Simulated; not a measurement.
The system is 2H-MoSe2 3 layers, 2H (AA').

The cell holds 9 atoms: 6 Se and 3 Mo. Cell: a = 3.281 Å, b = 3.281 Å, c = 34.155 Å, α = 90.0°, β = 90.0°, γ = 120.0°. Regions: layer 1: 2H-MoSe2, 3 atoms (2 Se and 1 Mo); layer 2: 2H-MoSe2, 3 atoms (2 Se and 1 Mo); layer 3: 2H-MoSe2, 3 atoms (2 Se and 1 Mo). Vacuum lies along c.

```xyz
9
Lattice="3.2810 0.0000 0.0000 -1.6405 2.8414 0.0000 0.0000 0.0000 34.1551" Properties=species:S:1:pos:R:3
Se    0.0000    1.8943    9.0000
Mo    0.0000    0.0000   10.6737
Se    0.0000    1.8943   12.3477
Se    0.0000    0.0000   15.4039
Mo    0.0000    1.8943   17.0775
Se    0.0000    0.0000   18.7512
Se    0.0000    1.8943   21.8074
Mo    0.0000    0.0000   23.4814
Se    0.0000    1.8943   25.1551
```

Method: plane-wave DFT, PBE-D4, built-in PAW. Settings: cutoff 420 eV, 18×18×1 k-mesh, Fermi-Dirac occupations, smearing width 0.02585 eV, 3 layers, stack 3-layer 2H-MoSe2 (2H stacking). Semilocal functionals give gaps that are too small, and excitons are not included. Spin-orbit coupling is left out, which matters for the bands of elements this heavy.

Question: Predict the electronic bands.

The 138 valence electrons fill 69 bands exactly, which allows a gap. On this path the gap is indirect, 0.95 eV, with the valence top at Γ and the conduction bottom between K and Γ. The least direct gap is 1.49 eV.

The electronic bands at the labelled points (eV, zero at the Fermi level of the run, which the smearing sets inside the gap):

```csv
point,band 66,band 67,band 68,band 69,band 70,band 71,band 72,band 73
Γ,-1.86,-1.35,-0.69,-0.46,2.10,2.10,2.13,2.13
halfway,-1.89,-1.66,-1.57,-1.56,0.85,1.08,1.38,1.40
M,-1.50,-1.50,-1.39,-1.29,1.18,1.20,1.22,1.47
halfway,-2.54,-1.12,-1.02,-0.95,1.07,1.13,1.18,1.77
K,-2.85,-0.87,-0.78,-0.70,0.78,0.79,0.79,1.33
halfway,-1.76,-1.53,-1.50,-1.49,0.52,0.80,1.13,1.39
Γ,-1.86,-1.35,-0.69,-0.46,2.10,2.10,2.13,2.13
```

Measured cost of this study's runs, whether or not they are used above (MoSe2, 9 atoms, cutoff 420 eV), all on 4 threads of Intel Xeon Platinum 8488C (Sapphire Rapids), shared host:

| run | level | k-mesh | runs | wall time |
| --- | --- | --- | --- | --- |
| cell relaxation | PBE-D4 | 12×12×1 | 1 | 2.8 min |
| SCF, bands and DOS | PBE-D4 | 18×18×1 | 2 | 50 to 55 s each |
| SCF and bands | PBE-D4 | 18×18×1 | 4 | 38 to 40 s each |
| relaxation of atoms | PBE-D4 | 12×12×1 | 2 | 28 to 34 s each |
| SCF and bands (altered settings) | PBEsol+D4 | 18×18×1 | 1 | 59 s |
| SCF and bands (altered settings) | PBE-D4 | 18×18×1 | 1 | 45 s |

[Logs are printed without paths, hosts, clocks, repeated set-up lines and the standing remarks that a program may print on its own settings, such as how far it seeks lower states.]

[Hosts, paths, dates, database ids (printed as entryN), source tags and the programs' standing remarks are cut or masked in the printed files.]

[Maps of the electrostatic potential energy from the program leave out the sawtooth potential of an applied field or a dipole correction, so their vacuum need not be flat; planar profiles and work functions include it.]
